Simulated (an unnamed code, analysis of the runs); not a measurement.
# Transmission past a defect: (2,2) C nanotube, B in place of one C, part 4 of 4

Aim: how much does this defect scatter, and at which energies?

unnamed code; DFT PBE, plane waves, PAW; relaxation of a wire's period (the session's first sound run).

So far. Step 3 (The wire at its relaxed period): At the computed energy nearest the Fermi level there are 2 channels a spin. Step 4 (Relaxation of the scattering region): The largest force component on a free atom ends at 0.052 eV/Å, under the limit of 0.07. B ends nearest to C at 1.55 Å, C at 1.55 Å and C at 1.58 Å.

## Step 5: Transmission between the leads

This step: DFT PBE, plane waves, PAW; transmission of a junction in a wire (unnamed code).

The cell is now read as a scatterer between two semi-infinite leads, named by two sites one period apart. The scattering states in its self-consistent potential are matched to the leads' states at each energy. One point across is taken, as for a wire in vacuum.

Contents of input.yaml:

```yaml
crystal:
  lattice:
    - [9.512, 0.0, 0.0]
    - [0.0, 9.512, 0.0]
    - [0.0, 0.0, 23.2376331343]
  atoms:
    - { symbol: C, position: [0.620405368, 0.586106373, 0.0] }
    - { symbol: C, position: [0.636093403, 0.441334353, 0.0] }
    - { symbol: C, position: [0.413893627, 0.620405368, 0.055555556] }
    - { symbol: C, position: [0.558665647, 0.636093403, 0.055555556] }
    - { symbol: C, position: [0.441334353, 0.363906597, 0.055555556] }
    - { symbol: C, position: [0.586106373, 0.379594632, 0.055555556] }
    - { symbol: C, position: [0.363906597, 0.558665647, 0.0] }
    - { symbol: C, position: [0.379594632, 0.413893627, 0.0] }
    - { symbol: C, position: [0.620405368, 0.586106373, 0.111111111] }
    - { symbol: C, position: [0.636093403, 0.441334353, 0.111111111] }
    - { symbol: C, position: [0.413893627, 0.620405368, 0.166666667] }
    - { symbol: C, position: [0.558665647, 0.636093403, 0.166666667] }
    - { symbol: C, position: [0.441334353, 0.363906597, 0.166666667] }
    - { symbol: C, position: [0.586106373, 0.379594632, 0.166666667] }
    - { symbol: C, position: [0.363906597, 0.558665647, 0.111111111] }
    - { symbol: C, position: [0.379594632, 0.413893627, 0.111111111] }
    - { symbol: C, position: [0.620405368, 0.586106373, 0.222222222] }
    - { symbol: C, position: [0.636093403, 0.441334353, 0.222222222] }
    - { symbol: C, position: [0.413893627, 0.620405368, 0.277777778] }
    - { symbol: C, position: [0.558665647, 0.636093403, 0.277777778] }
    - { symbol: C, position: [0.441334353, 0.363906597, 0.277777778] }
    - { symbol: C, position: [0.586106373, 0.379594632, 0.277777778] }
    - { symbol: C, position: [0.363906597, 0.558665647, 0.222222222] }
    - { symbol: C, position: [0.379594632, 0.413893627, 0.222222222] }
    - { symbol: C, position: [0.6197255568, 0.5856115131, 0.3340000521] }
    - { symbol: C, position: [0.6350650309, 0.4411139775, 0.3338680113] }
    - { symbol: C, position: [0.411722058, 0.6184806403, 0.3899067147] }
    - { symbol: C, position: [0.5575867643, 0.6337124284, 0.3903551591] }
    - { symbol: C, position: [0.439697, 0.3632684796, 0.3879185055] }
    - { symbol: C, position: [0.5846414995, 0.379030125, 0.3896363105] }
    - { symbol: C, position: [0.3634345683, 0.5585412136, 0.3337048991] }
    - { symbol: C, position: [0.379279908, 0.4131992313, 0.3328181017] }
    - { symbol: C, position: [0.6205396846, 0.5879885972, 0.4455804246] }
    - { symbol: C, position: [0.6350964903, 0.4385311281, 0.4463129215] }
    - { symbol: C, position: [0.4088150116, 0.6151358691, 0.500129577] }
    - { symbol: C, position: [0.5563287968, 0.6365906014, 0.5001337074] }
    - { symbol: B, position: [0.4371068841, 0.3514973028, 0.5000056736] }
    - { symbol: C, position: [0.6022119298, 0.3674436104, 0.500125105] }
    - { symbol: C, position: [0.3607591696, 0.5540840516, 0.44452153] }
    - { symbol: C, position: [0.3731090286, 0.4066447394, 0.4427874586] }
    - { symbol: C, position: [0.6209077886, 0.588081471, 0.5546678735] }
    - { symbol: C, position: [0.6358199048, 0.4387977582, 0.5539049509] }
    - { symbol: C, position: [0.412463024, 0.6188968369, 0.6104148254] }
    - { symbol: C, position: [0.5582913686, 0.633821926, 0.6100452828] }
    - { symbol: C, position: [0.4408008432, 0.3637065839, 0.6119688202] }
    - { symbol: C, position: [0.5857430229, 0.3795950328, 0.6106478128] }
    - { symbol: C, position: [0.3612924383, 0.5544013159, 0.5558209009] }
    - { symbol: C, position: [0.3738732335, 0.4070037623, 0.5572713799] }
    - { symbol: C, position: [0.620405368, 0.586106373, 0.666666667] }
    - { symbol: C, position: [0.636093403, 0.441334353, 0.666666667] }
    - { symbol: C, position: [0.413893627, 0.620405368, 0.722222222] }
    - { symbol: C, position: [0.558665647, 0.636093403, 0.722222222] }
    - { symbol: C, position: [0.441334353, 0.363906597, 0.722222222] }
    - { symbol: C, position: [0.586106373, 0.379594632, 0.722222222] }
    - { symbol: C, position: [0.363906597, 0.558665647, 0.666666667] }
    - { symbol: C, position: [0.379594632, 0.413893627, 0.666666667] }
    - { symbol: C, position: [0.620405368, 0.586106373, 0.777777778] }
    - { symbol: C, position: [0.636093403, 0.441334353, 0.777777778] }
    - { symbol: C, position: [0.413893627, 0.620405368, 0.833333333] }
    - { symbol: C, position: [0.558665647, 0.636093403, 0.833333333] }
    - { symbol: C, position: [0.441334353, 0.363906597, 0.833333333] }
    - { symbol: C, position: [0.586106373, 0.379594632, 0.833333333] }
    - { symbol: C, position: [0.363906597, 0.558665647, 0.777777778] }
    - { symbol: C, position: [0.379594632, 0.413893627, 0.777777778] }
    - { symbol: C, position: [0.620405368, 0.586106373, 0.888888889] }
    - { symbol: C, position: [0.636093403, 0.441334353, 0.888888889] }
    - { symbol: C, position: [0.413893627, 0.620405368, 0.944444444] }
    - { symbol: C, position: [0.558665647, 0.636093403, 0.944444444] }
    - { symbol: C, position: [0.441334353, 0.363906597, 0.944444444] }
    - { symbol: C, position: [0.586106373, 0.379594632, 0.944444444] }
    - { symbol: C, position: [0.363906597, 0.558665647, 0.888888889] }
    - { symbol: C, position: [0.379594632, 0.413893627, 0.888888889] }
kpoints:
  mp_grid: { grid: [1, 1, 4] }
scf:
  occupations: { method: fermi_dirac, width: 0.05 }
hamiltonian:
  xc: pbe
output:
  transmission:
    e_range: [-1.5, 1.5]
    de: 0.05
    kmesh: [1, 1]
    reduced_basis: true
    leads: [[64, 0]]
  dos: { projected: true, e_range: [-4, 3] }
  write_potential: true
  write_density: true
  volumetric_format: npy
  elf: true
basis:
  ecutwfc: "340 eV"
```

Run with:

```bash
$ dft run input.yaml --threads 4 --pin off --max-ram 16384MiB --backend cpu --events-out ev --progress --plain --runs-dir out
```

Numbers of over 12 decimals in the logs are rounded to 6 here.

The program printed:

```text
[...]
Crystal: 72 atoms, lattice volume = 2102.498 Å³
Basis set: ecut = 340 eV, 29909 PW (Γ)
Bands: 216, of which v1, the nominal top of the filled ones, is band 144 counted from 1 (143 counted from 0)
Symmetry: 1 space group operations
[...]
k-points: 3 of 4 (time reversal used)
[...]
SCF iter   1: F=—  HF=-17894.356351 eV  |F-HF|=—  |Δ(HF+E_count)|=         —  Δρ=8.48e-3  dr2=1.94e0  ethr=1.77e-3  ⟨swp⟩=7.0  Hψ=3302  notcnv=0  defer=137
[...]
SCF iter  11: F=-17894.257116 eV  HF=-17894.257116 eV  |F-HF|=5.68e-9  |Δ(HF+E_count)|=   8.93e-8  Δρ=7.20e-7  dr2=2.17e-8  ethr=3.48e-11  ⟨swp⟩=29.3  Hψ=5290  notcnv=0
SCF 1 converged in 11 iterations: F = -17894.257116 eV  dr2 = 2.17e-8
[...]
transmission: 4 of 40 steps passed
transmission: 8 of 40 steps passed
[...]
transmission: 40 of 40 steps passed
WARN: The output density's exchange-correlation potential varies sharply where the density is thin. Do not read a vacuum level from v_tot or v_xc, or from such a field of the output density. On a cell that repeats whose density bears no net charge and no dipole along the vacuum's axis use v_es (v_loc + v_h of the components); under efield.dipole_correction with no amplitude use v_es + v_field, which holds any externa [...]
SCF converged after 11 iterations
Free energy (F): -17894.257116 eV
[...]
Internal energy: -17894.033252 eV  (E = F + TS)
E sigma→0 (E₀):  -17894.145184 eV
Entropy (-TS):   -0.223864 eV (-3.109 meV/atom)
Fermi energy:    -0.902129 eV
[...]
--- Band table (eV) ---
  k-point 0: bands = [... 140 lower, -1.1940, -1.0774, -0.9607, -0.8278, -0.7710, -0.7250, -0.7167, -0.6635, ... 68 higher]
  k-point 1: bands = [... 140 lower, -1.1365, -1.0187, -0.9849, -0.8782, -0.8663, -0.7763, -0.5410, -0.5117, ... 68 higher]
  k-point 2: bands = [... 140 lower, -1.0998, -1.0380, -0.9656, -0.9219, -0.9071, -0.7791, -0.3210, -0.3082, ... 68 higher]
--- Transmission ---
  basis      : 641 plane waves across, 40 finite elements along
  points     : 1, standing for a mesh of 1 x 1
[...]
crystal 0  : C8, at the sites [64, 0], period 2.5820 Å, over 15.49 Å; its Hamiltonian steps by up to 14.8 meV
[...]
channels       : 2.000000e0 a spin
[...]
junction   : crystal 0 to crystal 0, 0.12 to 20.77 Å
    transmission   : 8.999226e-1 a spin
[...]
```

Wall time 6.1 min (4 threads of Arm Neoverse V2, shared host); peak memory 4 GiB.

This step gave:

| Property | Result |
| --- | --- |
| energy at zero smearing | -17894.1452 eV |
| transmission at the energy nearest the Fermi level, one spin | 0.8999 |
| step of the lead's Hamiltonian | 14.8 meV |

Table of transmission, one spin by energy, zero at the Fermi level:

```csv
energy (eV),"transmission, one spin"
-1.50,0.903
-1.40,0.924
-1.30,0.935
-1.20,0.940
-1.10,0.942
-1.00,0.942
-0.90,0.941
-0.80,0.939
-0.65,0.933
-0.55,0.929
-0.45,0.927
-0.35,0.940
-0.25,1.23
-0.20,1.25
-0.15,1.18
-0.05,0.600
0.00,0.900
0.05,1.73
0.15,1.62
0.25,1.89
0.35,1.94
0.45,1.97
0.55,1.98
0.60,1.98
0.65,1.96
0.80,2.31
0.90,2.49
1.00,2.58
1.10,2.63
1.20,2.65
1.30,2.66
1.40,2.66
1.50,2.67
```

Open channels of the lead, one spin against energy, zero at the Fermi level:

energy (eV), open channels of the lead, one spin and a bar from the least value:
```
    -1.50       1.00 
    -1.35       1.00 
    -1.20       1.00 
    -1.05       1.00 
    -0.95       1.00 
    -0.80       1.00 
    -0.65       1.00 
    -0.50       1.00 
    -0.35       1.00 
    -0.20       2.00 ###############
    -0.05       2.00 ###############
     0.00       2.00 ###############
     0.05       2.00 ###############
     0.20       2.00 ###############
     0.35       2.00 ###############
     0.50       2.00 ###############
     0.65       2.00 ###############
     0.80       3.00 ##############################
     0.95       3.00 ##############################
     1.05       3.00 ##############################
     1.20       3.00 ##############################
     1.35       3.00 ##############################
     1.50       3.00 ##############################
```

Projected DOS an atom over height of the atomic layer and energy from the Fermi level.  broadened by a Gaussian of 0.15 eV, since few k-points sample the long cell.

Ten even steps from '_' (0.028 states/eV) to '@' (0.554 states/eV), each cell a mean:
```
----::--------------==----------::--
--------==----====--==------==------
==================++================
--------::--::----==----::----------
::::::::::::::::--++--::::::::::::::
====--==========##%%##==========--==
++++++++++++++--==--==--++++++++++++
..::::::::::::..______..::::::::::::
____________..__________..__________
____________________________________
____________________________________
__________________..________________
......__......::..==..::......__....
--====----::--::--==------::----====
------==------::==::==::------==----
------==--==--::------::--==--==----
======--==++==============++==--====
==============++++++++++============
======++==--++##********==--==++====
******++******%%########****++++****
@@@@@@@@@@@@%%####++####%%@@@@@@@@@@
####%%%%%%####**%%**%%**####%%%%%%##
```
Columns: height of the atomic layer (Å) from 0 to 21.9; rows upwards: energy from the Fermi level (eV) from -3.98 to 1.47.

Electrostatic potential energy in the ca plane at fractional y = 0.363, with atoms of C and B within 0.2 Å of it. With pseudopotentials it is smooth inside the atoms' cores, unlike the true potential.

Ten even steps from '0' (-57 eV) to '9' (4 eV), each cell a mean:
```
99999999999999999999999999999999999999999999
99999999999999999999999999999999999999999999
99999999999999999999999999999999999999999999
99999999999999999999999999999999999999999999
99999999999999999999999999999999999999999999
99999999999999999999999999999999999999999999
99999999999999999999999999999999999999999999
99889888988988898898888778888988998898889889
86347878634787874378776104777753687785358778
72006888300588850047885002788600278871017887
84127898511689861158987436898721488873137888
87568998755889875578998767899865689986468998
83016888400588850058886214888710278872027888
72005767300576740047675003766610166661016667
66457436644753564464147446623653663466366436
78888657888865688885358888734788875588888557
99999889999988999998889999988999998899999889
99999999999999999999999999999999999999999999
99999999999999999999999999999999999999999999
99999999999999999999999999999999999999999999
99999999999999999999999999999999999999999999
99999999999999999999999999999999999999999999
99999999999999999999999999999999999999999999
99999999999999999999999999999999999999999999
```
Columns run along c (16.0 Å, from fractional 0.13 to 0.82 of the cell; values clipped at the 3rd and 97th percentile), rows up along a (9.5 Å). Atoms in or near the plane, at fractional coordinates: C at (0.17, 0.44), C at (0.17, 0.59), C at (0.28, 0.44), C at (0.28, 0.59), C at (0.39, 0.44), C at (0.39, 0.58), B at (0.50, 0.44), C at (0.50, 0.60), C at (0.61, 0.44), C at (0.61, 0.59), C at (0.72, 0.44), C at (0.72, 0.59).

Valence density in the ca plane at fractional y = 0.363, with atoms of C and B within 0.2 Å of it. It is the smooth field of the valence electrons, not physical close to the nuclei.

Ten even steps from '0' (0.0 e/Å³) to '9' (2.0 e/Å³), each cell a mean:
```
00000000000000000000000000000000000000000000
00000000000000000000000000000000000000000000
00000000000000000000000000000000000000000000
00000000000000000000000000000000000000000000
00000000000000000000000000000000000000000000
00000000000000000000000000000000000000000000
00000000000000000000000000000000000000000000
22222222221122211112222333222211122221222222
45554333555433345543346776533456533345654334
47885323688532358864336887423578742347874324
26984112598411248952113775211379621137973112
25973101498310148841012453101279620126962102
36984212699521259952123333212479732237973213
68887545889754589975455325545698864468886446
66666666666666666667775435777666666666666666
32122443222244422234553212455322234432123443
10000111000011100011221001122100011110001111
00000000000000000000000000000000000000000000
00000000000000000000000000000000000000000000
00000000000000000000000000000000000000000000
00000000000000000000000000000000000000000000
00000000000000000000000000000000000000000000
00000000000000000000000000000000000000000000
00000000000000000000000000000000000000000000
```
Columns run along c (16.0 Å, from fractional 0.13 to 0.82 of the cell), rows up along a (9.5 Å). Atoms in or near the plane, at fractional coordinates: C at (0.17, 0.44), C at (0.17, 0.59), C at (0.28, 0.44), C at (0.28, 0.59), C at (0.39, 0.44), C at (0.39, 0.58), B at (0.50, 0.44), C at (0.50, 0.60), C at (0.61, 0.44), C at (0.61, 0.59), C at (0.72, 0.44), C at (0.72, 0.59).

ELF in the ca plane at fractional y = 0.363, with atoms of C and B within 0.2 Å of it. It is the smooth field of the valence electrons, not physical close to the nuclei.

Values, 13 rows by 16 columns, each cell a mean:
```
0.00 0.00 0.00 0.00 0.00 0.00 0.00 0.00 0.00 0.00 0.00 0.00 0.00 0.00 0.00 0.00
0.01 0.01 0.03 0.00 0.02 0.02 0.00 0.02 0.01 0.01 0.01 0.00 0.03 0.01 0.01 0.03
0.07 0.07 0.19 0.03 0.15 0.11 0.03 0.16 0.08 0.13 0.12 0.03 0.19 0.07 0.07 0.19
0.38 0.38 0.52 0.30 0.48 0.43 0.31 0.52 0.49 0.54 0.45 0.30 0.52 0.38 0.38 0.52
0.73 0.73 0.69 0.66 0.73 0.75 0.69 0.69 0.61 0.73 0.72 0.66 0.70 0.73 0.73 0.70
0.52 0.52 0.40 0.48 0.46 0.50 0.50 0.38 0.56 0.52 0.47 0.48 0.39 0.52 0.52 0.40
0.53 0.53 0.26 0.63 0.34 0.45 0.61 0.24 0.55 0.44 0.33 0.64 0.26 0.53 0.53 0.26
0.69 0.69 0.71 0.53 0.74 0.75 0.59 0.71 0.52 0.79 0.73 0.53 0.71 0.69 0.69 0.71
0.61 0.61 0.71 0.50 0.70 0.66 0.57 0.71 0.62 0.78 0.67 0.50 0.70 0.61 0.61 0.71
0.24 0.24 0.55 0.09 0.47 0.34 0.17 0.59 0.22 0.42 0.48 0.09 0.54 0.24 0.24 0.55
0.07 0.07 0.22 0.02 0.18 0.11 0.04 0.24 0.04 0.12 0.18 0.02 0.21 0.07 0.07 0.22
0.01 0.01 0.02 0.00 0.02 0.01 0.01 0.03 0.00 0.01 0.02 0.00 0.02 0.01 0.01 0.02
0.00 0.00 0.00 0.00 0.00 0.00 0.00 0.00 0.00 0.00 0.00 0.00 0.00 0.00 0.00 0.00
```
Columns run along c (16.0 Å, from fractional 0.13 to 0.82 of the cell), rows up along a (9.5 Å). Atoms in or near the plane, at fractional coordinates: C at (0.17, 0.44), C at (0.17, 0.59), C at (0.28, 0.44), C at (0.28, 0.59), C at (0.39, 0.44), C at (0.39, 0.58), B at (0.50, 0.44), C at (0.50, 0.60), C at (0.61, 0.44), C at (0.61, 0.59), C at (0.72, 0.44), C at (0.72, 0.59).

The transmission at the computed energy nearest the Fermi level is 0.900, with 2 channels a spin open in the lead. The lead's Hamiltonian steps by 14.8 meV, which the program lets pass, though it counts in the error estimate.

## Step 6: Conductance and thermopower from T(E)

This step: Landauer integrals over the computed T(E), interpolated linearly between its energies (analysis of the runs above).

Conductance and thermopower are moments of T(E) over the thermal window.

Numbers from this step:

```yaml
conductance_at_300_k_interpolated_from_t_e: 1.039 G₀
```

T(E) held rigid; rough near sharp steps of T(E). Conductance at 300 K against shift of the leads' level:

shift of the leads' level (eV), conductance at 300 K (G₀) and a bar from the least value:
```
   -1.150       0.94 #
   -1.050       0.94 #
   -1.000       0.94 #
   -0.900       0.94 #
   -0.850       0.94 #
   -0.750       0.94 #
   -0.650       0.93 #
   -0.600       0.93 #
   -0.500       0.93 #
   -0.450       0.93 #
   -0.350       0.96 ##
   -0.300       1.04 ###
   -0.200       1.19 ######
   -0.100       0.96 ##
   -0.050       0.86 
    0.050       1.30 #######
    0.100       1.34 ########
    0.200       1.75 ###############
    0.300       1.91 ##################
    0.350       1.94 ##################
    0.450       1.97 ###################
    0.500       1.98 ###################
    0.600       1.97 ###################
    0.650       1.92 ##################
    0.750       2.06 ####################
    0.850       2.40 ##########################
    0.900       2.48 ###########################
    1.000       2.57 #############################
    1.050       2.60 #############################
    1.150       2.64 ##############################
```

The two levels move by half the bias each and T(E) is held rigid. Table of current from the zero-bias T(E) by bias:

```csv
bias (V),current from the zero-bias T(E) (μA)
0.000,0
0.100,8.16
0.200,16.7
0.300,26.3
0.400,37.2
0.500,48.8
0.600,60.4
0.700,71.7
0.800,82.9
0.900,94.1
1.000,105
1.100,117
1.200,128
1.300,139
1.400,150
1.500,161
1.600,173
1.700,186
1.800,199
1.900,212
2.000,226
```

## Step 7: Outcome

```json
{
 "conductance, B in place of one C": "1.04 G₀"
}
```

Summed over the computed window, 85 % of the lead's open channels pass the defect; the conductance at 300 K is 1.04 G₀. The energy step of 0.05 eV was too wide for the program's own thermal average, so the values at 300 K come from a linear interpolation of T(E) and are rough where T(E) is steep. Transport is coherent and elastic here: the atoms are frozen, so scattering by vibrations plays no part. The free region is short: held atoms still bear up to 0.6 eV/Å after a relaxation. A cutoff under the files' recommended one was taken to save time; its effect on T(E) was not tested here. A cell with an odd number of electrons ran without spin; a level of the scatterer near the Fermi level could split if spin were allowed.

[Logs are printed without paths, hosts, clocks, repeated set-up lines and the standing remarks that a program may print on its own settings, such as how far it seeks lower states.]

[Hosts, paths, dates, database ids (printed as entryN), source tags and the programs' standing remarks are cut or masked in the printed files.]
